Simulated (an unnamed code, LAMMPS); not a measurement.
# A frame of liquid (Cs,Na,Li)Br from 1500 K, run at 400 K (90 atoms): a short ab initio trajectory, part 2 of 2

How do the atoms of a frame of liquid (Cs,Na,Li)Br from 1500 K, run at 400 K (90 atoms) move, and what local order do they keep?

unnamed code; Kohn-Sham DFT, RPBE, PAW (set soft_2), plane waves.

The cell: 12 Cs, 17 Na, 16 Li and 45 Br. The starting topology of bonds comes from the classical model. The cell was made at 1500 K but the dynamics is set to 400 K: the trajectory isn't one at 1500 K. The ion parameters were fitted for water, not for melts. Only the Γ point is sampled, in a cell whose shortest periodic width is 17 Å.

So far. Step 3 (Dynamics started at 400 K): Mean square displacement from the first frame to the last: Cs 0.016 Å², Na 0.10 Å², Li 0.34 Å², Br 0.031 Å².

## (3) Dynamics started at 400 K (continued)

The mean square displacement by time lag:

```tsv
time lag (fs)	Br (Å²)	Cs (Å²)	Li (Å²)	Na (Å²)
1.00	1.7e-5	9.0e-6	2.2e-4	5.5e-5
2.00	6.7e-5	3.6e-5	8.8e-4	2.2e-4
3.00	1.5e-4	8.1e-5	0.00199	4.9e-4
4.00	2.7e-4	1.4e-4	0.00354	8.7e-4
5.00	4.1e-4	2.2e-4	0.00554	0.00136
6.00	6.0e-4	3.2e-4	0.00797	0.00196
7.00	8.1e-4	4.4e-4	0.0108	0.00267
8.00	0.00106	5.7e-4	0.0142	0.00348
9.00	0.00133	7.2e-4	0.0179	0.00440
10.00	0.00164	8.9e-4	0.0221	0.00543
11.00	0.00199	0.00108	0.0266	0.00656
12.00	0.00236	0.00128	0.0316	0.00780
13.00	0.00276	0.00150	0.0370	0.00914
14.00	0.00320	0.00174	0.0428	0.0106
15.00	0.00367	0.00199	0.0489	0.0121
16.00	0.00417	0.00226	0.0554	0.0138
17.00	0.00470	0.00255	0.0622	0.0155
18.00	0.00526	0.00286	0.0694	0.0174
19.00	0.00585	0.00318	0.0769	0.0193
20.00	0.00647	0.00352	0.0847	0.0214
21.00	0.00712	0.00387	0.0928	0.0235
22.00	0.00780	0.00424	0.101	0.0258
23.00	0.00851	0.00463	0.110	0.0281
```

Over the second half of 46 fs the temperature averages 598 K, rising from about 538 to 654 K (means over the first and last quarter of that half). The conserved energy stays within 0.0056 meV/atom, peak to peak. From first frame to last Li has the largest mean square displacement, 0.34 Å² at the end; the farthest move is 0.99 Å. The mean temperature of 598 K lies well off the 400 K of the input: without a thermostat, the energy that the start releases heats the cell. The run spans 0.05 ps, too short for its means to be equilibrium values.

## (4) Structure statistics late in the run

The g(r) is a mean over the second half.

Density 1.99 g/cm³, 52.72 Å³ an atom.

Mean of 13 frames. Pair distribution functions g(r), in bins of 0.2 Å:

```tsv
r (Å)	total	Br-Br	Br-Na	Br-Li	Br-Cs	Na-Na	Na-Li
2.10	0.02	0.00	0.00	0.13	0.00	0.00	0.00
2.30	0.86	0.00	0.00	4.82	0.00	0.00	0.00
2.50	1.10	0.00	0.40	5.79	0.00	0.00	0.00
2.70	1.43	0.00	3.13	4.71	0.00	0.00	0.00
2.90	1.23	0.00	3.74	2.79	0.00	0.00	0.50
3.10	1.29	0.00	4.20	1.29	1.23	0.00	1.26
3.30	1.32	0.00	2.58	0.78	4.66	0.00	0.81
3.50	1.06	0.11	1.61	0.42	4.12	0.00	0.73
3.70	0.66	0.60	0.66	0.06	1.50	0.96	1.20
3.90	0.83	1.44	0.40	0.12	0.84	0.82	1.42
4.10	0.96	1.84	0.29	0.05	0.96	1.37	0.93
4.30	0.86	1.50	0.58	0.43	0.68	1.80	0.63
4.50	1.40	2.31	0.42	0.93	1.10	1.92	1.63
4.70	0.89	1.71	0.24	0.67	0.17	1.35	0.63
4.90	1.24	1.50	0.83	0.77	1.20	1.08	1.63
5.10	0.93	0.95	0.44	0.52	0.47	1.25	1.10
5.30	1.02	1.08	0.61	0.90	0.55	1.36	1.73
5.50	0.82	0.95	0.69	0.99	0.46	1.12	0.55
5.70	0.82	0.89	0.64	1.15	0.27	0.16	1.22
5.90	0.89	0.65	0.62	1.31	0.93	0.84	1.03
6.10	1.11	0.81	1.29	1.39	1.22	0.52	1.18
6.30	1.12	1.08	1.56	1.05	0.86	0.64	1.04
6.50	0.95	1.02	0.86	1.56	0.66	0.81	0.38
6.70	1.10	0.98	1.13	1.52	1.24	1.38	0.44
6.90	0.92	0.57	1.01	1.39	1.41	0.66	0.69
7.10	1.11	0.94	1.44	0.94	1.71	0.64	0.81
7.30	0.90	0.70	1.25	1.14	0.89	0.30	0.75
7.50	1.06	0.83	0.99	0.83	1.48	1.25	1.19
```

## (5) Single point at the last frame

The last frame is solved once more, with the analyses that the dynamics left out.

Contents of input.yaml:

```yaml
crystal:
  lattice:
    - [16.80376, 0.0, 0.0]
    - [0.0, 16.80376, 0.0]
    - [0.0, 0.0, 16.80376]
  atoms:
    - { symbol: Cs, position: [0.39359, 0.97461, 0.52575] }
    - { symbol: Cs, position: [0.36485, 0.81466, 0.2658] }
    - { symbol: Cs, position: [0.07648, 0.28019, 0.02099] }
    - { symbol: Cs, position: [0.62724, 0.25769, 0.49186] }
    - { symbol: Cs, position: [0.71067, 0.83857, 0.74757] }
    - { symbol: Cs, position: [0.90872, 0.91698, 0.46858] }
    - { symbol: Cs, position: [0.04782, 0.51759, 0.2109] }
    - { symbol: Cs, position: [0.2394, 0.42549, 0.34935] }
    - { symbol: Cs, position: [0.80225, 0.53386, 0.4131] }
    - { symbol: Cs, position: [0.11027, 0.21461, 0.46477] }
    - { symbol: Cs, position: [0.63433, 0.04885, 0.00878] }
    - { symbol: Cs, position: [0.47759, 0.63671, 0.57518] }
    - { symbol: Na, position: [0.25657, 0.50781, 0.64949] }
    - { symbol: Na, position: [0.90415, 0.86395, 0.92112] }
    - { symbol: Na, position: [0.63226, 0.40554, 0.70324] }
    - { symbol: Na, position: [0.37022, 0.22911, 0.10414] }
    - { symbol: Na, position: [0.07069, 0.76806, 0.67851] }
    - { symbol: Na, position: [0.44209, 0.08984, 0.31166] }
    - { symbol: Na, position: [0.19365, 0.0155, 0.85531] }
    - { symbol: Na, position: [0.64046, 0.94691, 0.48439] }
    - { symbol: Na, position: [0.63121, 0.68686, 0.07574] }
    - { symbol: Na, position: [0.60223, 0.14457, 0.70367] }
    - { symbol: Na, position: [0.31632, 0.46041, 0.09027] }
    - { symbol: Na, position: [0.17789, 0.914, 0.46864] }
    - { symbol: Na, position: [0.19898, 0.12059, 0.25104] }
    - { symbol: Na, position: [0.79082, 0.30317, 0.9035] }
    - { symbol: Na, position: [0.88385, 0.19496, 0.65709] }
    - { symbol: Na, position: [0.34018, 0.50518, 0.87572] }
    - { symbol: Na, position: [0.24766, 0.69175, 0.09358] }
    - { symbol: Li, position: [0.31187, 0.96062, 0.74582] }
    - { symbol: Li, position: [0.08155, 0.47188, 0.60701] }
    - { symbol: Li, position: [0.04723, 0.80581, 0.12117] }
    - { symbol: Li, position: [0.23772, 0.66655, 0.79621] }
    - { symbol: Li, position: [0.66911, 0.2616, 0.20008] }
    - { symbol: Li, position: [0.19364, 0.99326, 0.1161] }
    - { symbol: Li, position: [0.86175, 0.69474, 0.75608] }
    - { symbol: Li, position: [0.21344, 0.27324, 0.79141] }
    - { symbol: Li, position: [0.82098, 0.66823, 0.05104] }
    - { symbol: Li, position: [0.36045, 0.33134, 0.56465] }
    - { symbol: Li, position: [0.85573, 0.33903, 0.23578] }
    - { symbol: Li, position: [0.02002, 0.55527, 0.96333] }
    - { symbol: Li, position: [0.14868, 0.67252, 0.43865] }
    - { symbol: Li, position: [0.78346, 0.45367, 0.08733] }
    - { symbol: Li, position: [0.92382, 0.03826, 0.12601] }
    - { symbol: Li, position: [0.78572, 0.89857, 0.21607] }
    - { symbol: Br, position: [0.11417, 0.59633, 0.69635] }
    - { symbol: Br, position: [0.99803, 0.31009, 0.2116] }
    - { symbol: Br, position: [0.54406, 0.07488, 0.45537] }
    - { symbol: Br, position: [0.73271, 0.87447, 0.34153] }
    - { symbol: Br, position: [0.37881, 0.60825, 0.01819] }
    - { symbol: Br, position: [0.34355, 0.4848, 0.51179] }
    - { symbol: Br, position: [0.46903, 0.29305, 0.67419] }
    - { symbol: Br, position: [0.18187, 0.58284, 0.92194] }
    - { symbol: Br, position: [0.23189, 0.96737, 0.63625] }
    - { symbol: Br, position: [0.76004, 0.77723, 0.11744] }
    - { symbol: Br, position: [0.67227, 0.45443, 0.55965] }
    - { symbol: Br, position: [0.72603, 0.29583, 0.31035] }
    - { symbol: Br, position: [0.3207, 0.21194, 0.44387] }
    - { symbol: Br, position: [0.09811, 0.17105, 0.85526] }
    - { symbol: Br, position: [0.20071, 0.85041, 0.14581] }
    - { symbol: Br, position: [0.9368, 0.42547, 0.00553] }
    - { symbol: Br, position: [0.75149, 0.66683, 0.66129] }
    - { symbol: Br, position: [0.93285, 0.84229, 0.72688] }
    - { symbol: Br, position: [0.90639, 0.67342, 0.89335] }
    - { symbol: Br, position: [0.09686, 0.54691, 0.42988] }
    - { symbol: Br, position: [0.29931, 0.7645, 0.46073] }
    - { symbol: Br, position: [0.29725, 0.08368, 0.10509] }
    - { symbol: Br, position: [0.30314, 0.34141, 0.94765] }
    - { symbol: Br, position: [0.93821, 0.9044, 0.09705] }
    - { symbol: Br, position: [0.85358, 0.47404, 0.22919] }
    - { symbol: Br, position: [0.05079, 0.02282, 0.37337] }
    - { symbol: Br, position: [0.02041, 0.66485, 0.09673] }
    - { symbol: Br, position: [0.74572, 0.25463, 0.74046] }
    - { symbol: Br, position: [0.29587, 0.98752, 0.35172] }
    - { symbol: Br, position: [0.76293, 0.04344, 0.15979] }
    - { symbol: Br, position: [0.73128, 0.31381, 0.06497] }
    - { symbol: Br, position: [0.23, 0.29432, 0.19114] }
    - { symbol: Br, position: [0.74518, 0.05978, 0.60416] }
    - { symbol: Br, position: [0.19462, 0.82529, 0.8224] }
    - { symbol: Br, position: [0.23016, 0.3393, 0.66567] }
    - { symbol: Br, position: [0.75809, 0.93788, 0.90069] }
    - { symbol: Br, position: [0.41163, 0.0278, 0.83017] }
    - { symbol: Br, position: [0.72782, 0.56343, 0.03088] }
    - { symbol: Br, position: [0.05933, 0.79201, 0.4676] }
    - { symbol: Br, position: [0.24044, 0.55948, 0.20623] }
    - { symbol: Br, position: [0.07686, 0.08304, 0.08647] }
    - { symbol: Br, position: [0.01896, 0.32638, 0.59844] }
    - { symbol: Br, position: [0.54546, 0.19222, 0.15146] }
    - { symbol: Br, position: [0.37262, 0.57988, 0.75148] }
    - { symbol: Br, position: [0.55479, 0.85846, 0.59378] }
kpoints:
  mp_grid: { grid: [1, 1, 1] }
hamiltonian:
  xc: rpbe
scf:
  occupations: { method: fixed }
output:
  forces: true
  stress: true
  populations: true
  dos:
    method: { smearing: { sigma: 0.15 } }
    de: 0.1
    projected: { site_lists: { Br: [Br], Cs: [Cs], Li: [Li], Na: [Na] } }
  eigenvalues: true
  write_density: true
  write_potential: true
  volumetric_format: npy
  elf: true
```

On the command line:

```sh
> dft run input.yaml --threads 4 --pin off --max-ram 8192MiB --backend cpu --events-out ev --progress --plain --runs-dir out
```

Numbers of over 12 decimals in the logs are rounded to 6 here.

What it wrote:

```text
[...]
Crystal: 90 atoms, lattice volume = 4744.816 Å³
Basis set: ecut = 420 eV, 92589 PW (Γ), exchange–correlation on 240×240×240 points (8 copies of the dense FFT grid, shifted against one another)
Bands: 402, of which v1, the nominal top of the filled ones, is band 312 counted from 1 (311 counted from 0)
Symmetry: 1 space group operations
[...]
k-points: 1
[...]
SCF iter   1: F=—  HF=-222423.690780 eV  |F-HF|=—  |Δ(HF+E_count)|=         —  Δρ=1.61e-3  dr2=3.40e-1  ethr=1.77e-3  ⟨swp⟩=6.0  Hψ=1291  notcnv=0  defer=88
[...]
SCF iter   7: F=-222423.593643 eV  HF=-222423.593643 eV  |F-HF|=8.41e-8  |Δ(HF+E_count)|=   1.55e-6  Δρ=1.02e-6  dr2=7.12e-8  ethr=1.60e-11  ⟨swp⟩=28.0  Hψ=4623  notcnv=0
SCF 1 converged in 7 iterations: F = -222423.593643 eV  dr2 = 7.12e-8
[...]
WARN: The output density's exchange-correlation potential varies sharply where the density is thin. Do not read a vacuum level from v_tot or v_xc, or from such a field of the output density. On a cell that repeats whose density bears no net charge and no dipole along the vacuum's axis use v_es (v_loc + v_h of the components); [...]
SCF converged after 7 iterations
Free energy (F): -222423.593643 eV
[...]
Internal energy: -222423.593643 eV  (E = F + TS)
E sigma→0 (E₀):  -222423.593643 eV
Fermi energy:    -0.692724 eV
[...]
--- Forces (eV/Å), atoms counted from 1 ---
  atom   1  Cs     0.11249934    -0.17719290     0.31673836
  atom   2  Cs     0.05245126    -0.12600008     0.21112651
  atom   3  Cs     0.31526597     0.07376971     0.27240417
  atom   4  Cs     0.01420930     0.08066556    -0.04426627
  atom   5  Cs    -0.46419569     0.14730410    -0.59916141
  atom   6  Cs    -0.48436213     0.16177420     0.12192297
  atom   7  Cs    -0.13179185    -0.64829629     0.36571474
  atom   8  Cs     0.18474476    -0.47609180     0.17750498
  atom   9  Cs    -0.01844924     0.11289178     0.33425154
  atom  10  Cs     0.10362717    -0.28389300    -0.22639995
  atom  11  Cs    -0.33776080     0.15421430     0.01906216
  atom  12  Cs     0.18110410     0.23442138    -0.06753685
  atom  13  Na     0.19211869     0.03331123     0.16662835
  atom  14  Na     0.08661008    -0.19739915    -0.02442677
[...]
atom  89  Br     0.03013736     0.77307257    -0.80646371
  atom  90  Br    -0.04212047    -0.24675724     0.05677595
  max |Σ_I F_I| component: 8.87e-5 eV/Å
--- Stress (GPa, compression-positive) ---
       -0.031369      -0.123947      -0.040117
       -0.123948       0.099208      -0.089382
       -0.040117      -0.089382       0.285719
  P = ⅓ Tr σ = 0.1179 GPa (1.179 kbar)
--- Band table (eV) ---
[...]
--- Löwdin populations: 90 sites ---
  site symbol       q [e]
     0     Cs      8.2034
     1     Cs      8.1516
     2     Cs      8.2221
[...]
89     Br      7.7216
  spilling = 0.003990 (of n_electrons = 624.000000)
```

It took 61 s on 4 threads of Arm Neoverse V2, shared host; peak memory 5.4 GiB.

The program notes that the exchange-correlation potential is rough where the density is thin.

Numbers from this run:

| Item | Value |
| --- | --- |
| free energy | -222423.5936 eV |
| free energy per atom | -2471.3733 eV/atom |
| SCF cycles | 7 |
| pressure | 0.1179 GPa |
| r.m.s. force component | 0.333 eV/Å |
| longest force | 1.462 eV/Å |
| Fermi energy | -0.6927 eV |
| gap (highest filled to lowest empty level) | 2.545 eV |
| spilling of the projection | 0.00399 |

Length of the force by element:

```tsv
element	coordination	atoms	mean length of the force (eV/Å)	spread	least	most
Br	all	45	0.554	0.254	0.166	1.26
Cs	all	12	0.429	0.187	0.0931	0.772
Li	all	16	0.582	0.337	0.137	1.46
Na	all	17	0.341	0.289	0.115	1.40
```

Löwdin charges by element (they lack the spilled electrons, 0.028 e an atom on average):

```tsv
element	coordination	atoms	mean charge (e)	spread	least	most
Br	all	45	-0.679	0.0249	-0.734	-0.636
Cs	all	12	0.819	0.0253	0.778	0.868
Li	all	16	0.680	0.0171	0.647	0.716
Na	all	17	0.725	0.0314	0.668	0.776
```

Density of states as counts of states in windows of 1 eV (from the Fermi level), total and the larger projections:

```tsv
from (eV)	to (eV)	total	Br p	Cs p	Na s	Br s
-18	-15	0.0	0.0	0.0	0.0	0.0
-15	-14	2.4	0.0	0.0	0.1	2.2
-14	-13	43.1	0.0	0.1	0.8	40.1
-13	-12	44.1	0.0	0.1	0.6	42.0
-12	-11	0.4	0.0	0.0	0.0	0.4
-11	-9	0.0	0.0	0.0	0.0	0.0
-9	-8	11.4	0.1	11.2	0.0	0.0
-8	-7	45.9	0.7	44.9	0.0	0.2
-7	-6	14.7	0.4	14.2	0.0	0.1
-6	-4	0.0	0.0	0.0	0.0	0.0
-4	-3	0.1	0.1	0.0	0.0	0.0
-3	-2	42.7	39.4	0.1	1.1	0.1
-2	-1	142.1	135.9	0.7	1.8	0.2
-1	0	84.4	82.3	0.5	0.3	0.1
0	1	0.7	0.7	0.0	0.0	0.0
1	2	0.0	0.0	0.0	0.0	0.0
2	3	4.1	0.2	0.0	2.5	0.3
3	4	17.8	1.2	0.0	8.1	0.9
4	5	43.8	1.8	0.0	7.3	1.4
```

With fixed occupations the program's Fermi level is the highest filled level; weight inside the gap is the broadening of levels at its edges.

Between -26 and -18 eV lie 126 more states.

The stored curve holds about 558 of the 624 electrons; the rest, give or take the few that broadening carries across the Fermi level, lie in deeper levels below its range.

The levels nearest the highest filled one (over half full), pooled over k-points and spins:

```tsv
level less the highest filled one (eV)	occupation
-0.403	2
-0.345	2
-0.321	2
-0.294	2
-0.166	2
0	2
2.54	0
2.77	0
3.24	0
3.37	0
3.44	0
3.53	0
```

Valence density in the bc plane at fractional x = 0.238, with atoms of Cs and Na and Li and Br within 0.2 Å of it. It is the smooth field of the valence electrons, not physical close to the nuclei.

Ten steps, logarithmic in the rise over the least value, from '0' (0 e/Å³) to '9' (13 e/Å³), each cell a mean:
```
00000000000011222100000112211000000000000000
00000000000012222100001233321000000000000000
11000000000001111000000123321000001121100000
32100000000000000000000011111100012344310001
00000000000342000000000000005861013444321000
00000000000231110000000000003530011222110000
10000000000023333210000000000000000000001111
32100000000134434421146510000000000000012444
43100000000134444321278730000000000000024433
42100000000012332100012200000000000000013444
10000000000000000000000000000000000000001122
00000000000000000000000000000000111100000000
00000000111100000000000000000001233210001000
00000001111100000122100000000001222210000001
21100000000000013444431000000000111000000122
32100000000000024423442000000000000000001233
21100000000000013444431100000000000000000122
00012431001122211122112333210000000000000000
00002320012444431000023444431000000111110000
00111100013443442000023444431000001234431000
11232210002344321000001233211243112344432100
12333210000011100000000000002798411233321000
01122100000000000000000000001465200001000000
00000000000000111000000000000000000000000000
```
Columns run along b (16.8 Å), rows up along c (16.8 Å). Atoms in or near the plane, at fractional coordinates: Cs at (0.43, 0.35), Na at (0.69, 0.09), Li at (0.67, 0.80), Br at (0.97, 0.64), Br at (0.29, 0.19), Br at (0.34, 0.67), Br at (0.56, 0.21).

Electrostatic potential energy in the bc plane at fractional x = 0.238, with atoms of Cs and Na and Li and Br within 0.2 Å of it. With pseudopotentials it is smooth inside the atoms' cores, unlike the true potential.

Ten even steps from '0' (-38 eV) to '9' (5 eV), each cell a mean:
```
99999999999999999999999999999999999999999999
99999999999999889999999987789999999999999999
77889999999999999999999998899999999999999988
66789999999888999999999999998789998646899987
88899999987546899999999999973137998524899988
89999999988657899999999999986458999989999988
99999999999988657999998899999889999999999999
69999999999982000699853578999999999999998533
17999999999983001698720168999999999999995000
59999999999999888999887789999999999999998422
99999999999999999999999999999999999999999999
99999999999999999999999999999999999999998999
99999999999999999999999999999999888999988889
99999999999999999888899999999999988999998899
89999999999999986433468999999999999999999988
78999999999999984333348999999999999999999987
99998889999999986433468999999999999999999999
99987568999998999888899766899999999999999999
99987678998411279999996000179999999999999999
99999999998100059999997100289999999864589999
88888999999754699999999878898766889720168988
88877899999999999999999999997200589986789988
99999999999999999999999999998645789999999999
99999999999999999999999999999999999999999999
```
Columns run along b (16.8 Å; values clipped at the 3rd and 97th percentile), rows up along c (16.8 Å). Atoms in or near the plane, at fractional coordinates: Cs at (0.43, 0.35), Na at (0.69, 0.09), Li at (0.67, 0.80), Br at (0.97, 0.64), Br at (0.29, 0.19), Br at (0.34, 0.67), Br at (0.56, 0.21).

Mean Löwdin charges: Br -0.68, Cs +0.82, Li +0.68, Na +0.73 e (they miss 0.40 % of the electrons, so they add up to more than the cell's charge). The largest share in the top eV of filled states is Br p (98 % of the projected weight), and in the lowest eV of empty states Na s (63 % of the projected weight).

Local excerpt of 13 atoms (numbers count through the whole input) about Li34, which bears the longest force; x, y, z are measured from there.

```tsv
atom	x	y	z	distance (Å)	Löwdin charge (e)	Fx	Fy	Fz (eV/Å)
Li34	0.00	0.00	0.00	0.00	0.68	-0.59	-0.45	-1.26
Br57	0.96	0.58	1.85	2.16	-0.67	0.65	0.34	1.02
Br88	-2.08	-1.17	-0.82	2.52	-0.68	-0.52	-0.04	0.25
Br76	1.04	0.88	-2.27	2.65	-0.65	0.02	-0.03	-0.16
Li40	3.14	1.30	0.60	3.45	0.66	0.20	-0.72	0.02
Br75	1.58	-3.67	-0.68	4.05	-0.67	0.61	-0.07	0.22
Li43	1.92	3.23	-1.89	4.21	0.65	0.63	-0.62	0.33
Br70	3.10	3.57	0.49	4.75	-0.67	-0.67	0.90	-0.24
Cs11	-0.58	-3.57	-3.21	4.84	0.84	-0.34	0.15	0.02
Cs4	-0.70	-0.07	4.90	4.95	0.81	0.01	0.08	-0.04
Na18	-3.81	-2.89	1.87	5.14	0.73	-0.05	0.24	0.17
Na16	-5.02	-0.55	-1.61	5.30	0.71	0.01	0.20	-0.14
Na26	2.05	0.70	-4.98	5.43	0.76	0.14	0.16	0.24
```

## (6) Summary of results

```
mean temperature, second half                                : 597.8 K
temperature swing, second half                               : 44.82 K
slope of the conserved energy against time, by least squares : -0.1133 meV/atom/ps
free energy per atom                                         : -2471.3733 eV/atom
pressure                                                     : 0.1179 GPa
r.m.s. force component                                       : 0.333 eV/Å
gap (highest filled to lowest empty level)             : 2.545 eV
wall time of the 2 DFT runs                                  : 17 min
```

In words: Over the second half of 46 fs the temperature averages 598 K, rising from about 538 to 654 K (means over the first and last quarter of that half). The conserved energy stays within 0.0056 meV/atom, peak to peak. The mean temperature of 598 K lies well off the 400 K of the input: without a thermostat, the energy that the start releases heats the cell. The run spans 0.05 ps, too short for its means to be equilibrium values. The highest filled and lowest empty levels differ by 2.54 eV (at Γ alone); a semilocal functional tends to put such gaps too low. In a disordered cell it changes from sample to sample and from frame to frame.

**Limits.** The pressure of a single frame lacks the kinetic term, about 0.16 GPa here.

[Logs are printed without paths, hosts, clocks, repeated set-up lines and the standing remarks that a program may print on its own settings, such as how far it seeks lower states.]

[Hosts, paths, dates, database ids (printed as entryN), source tags and the programs' standing remarks are cut or masked in the printed files.]
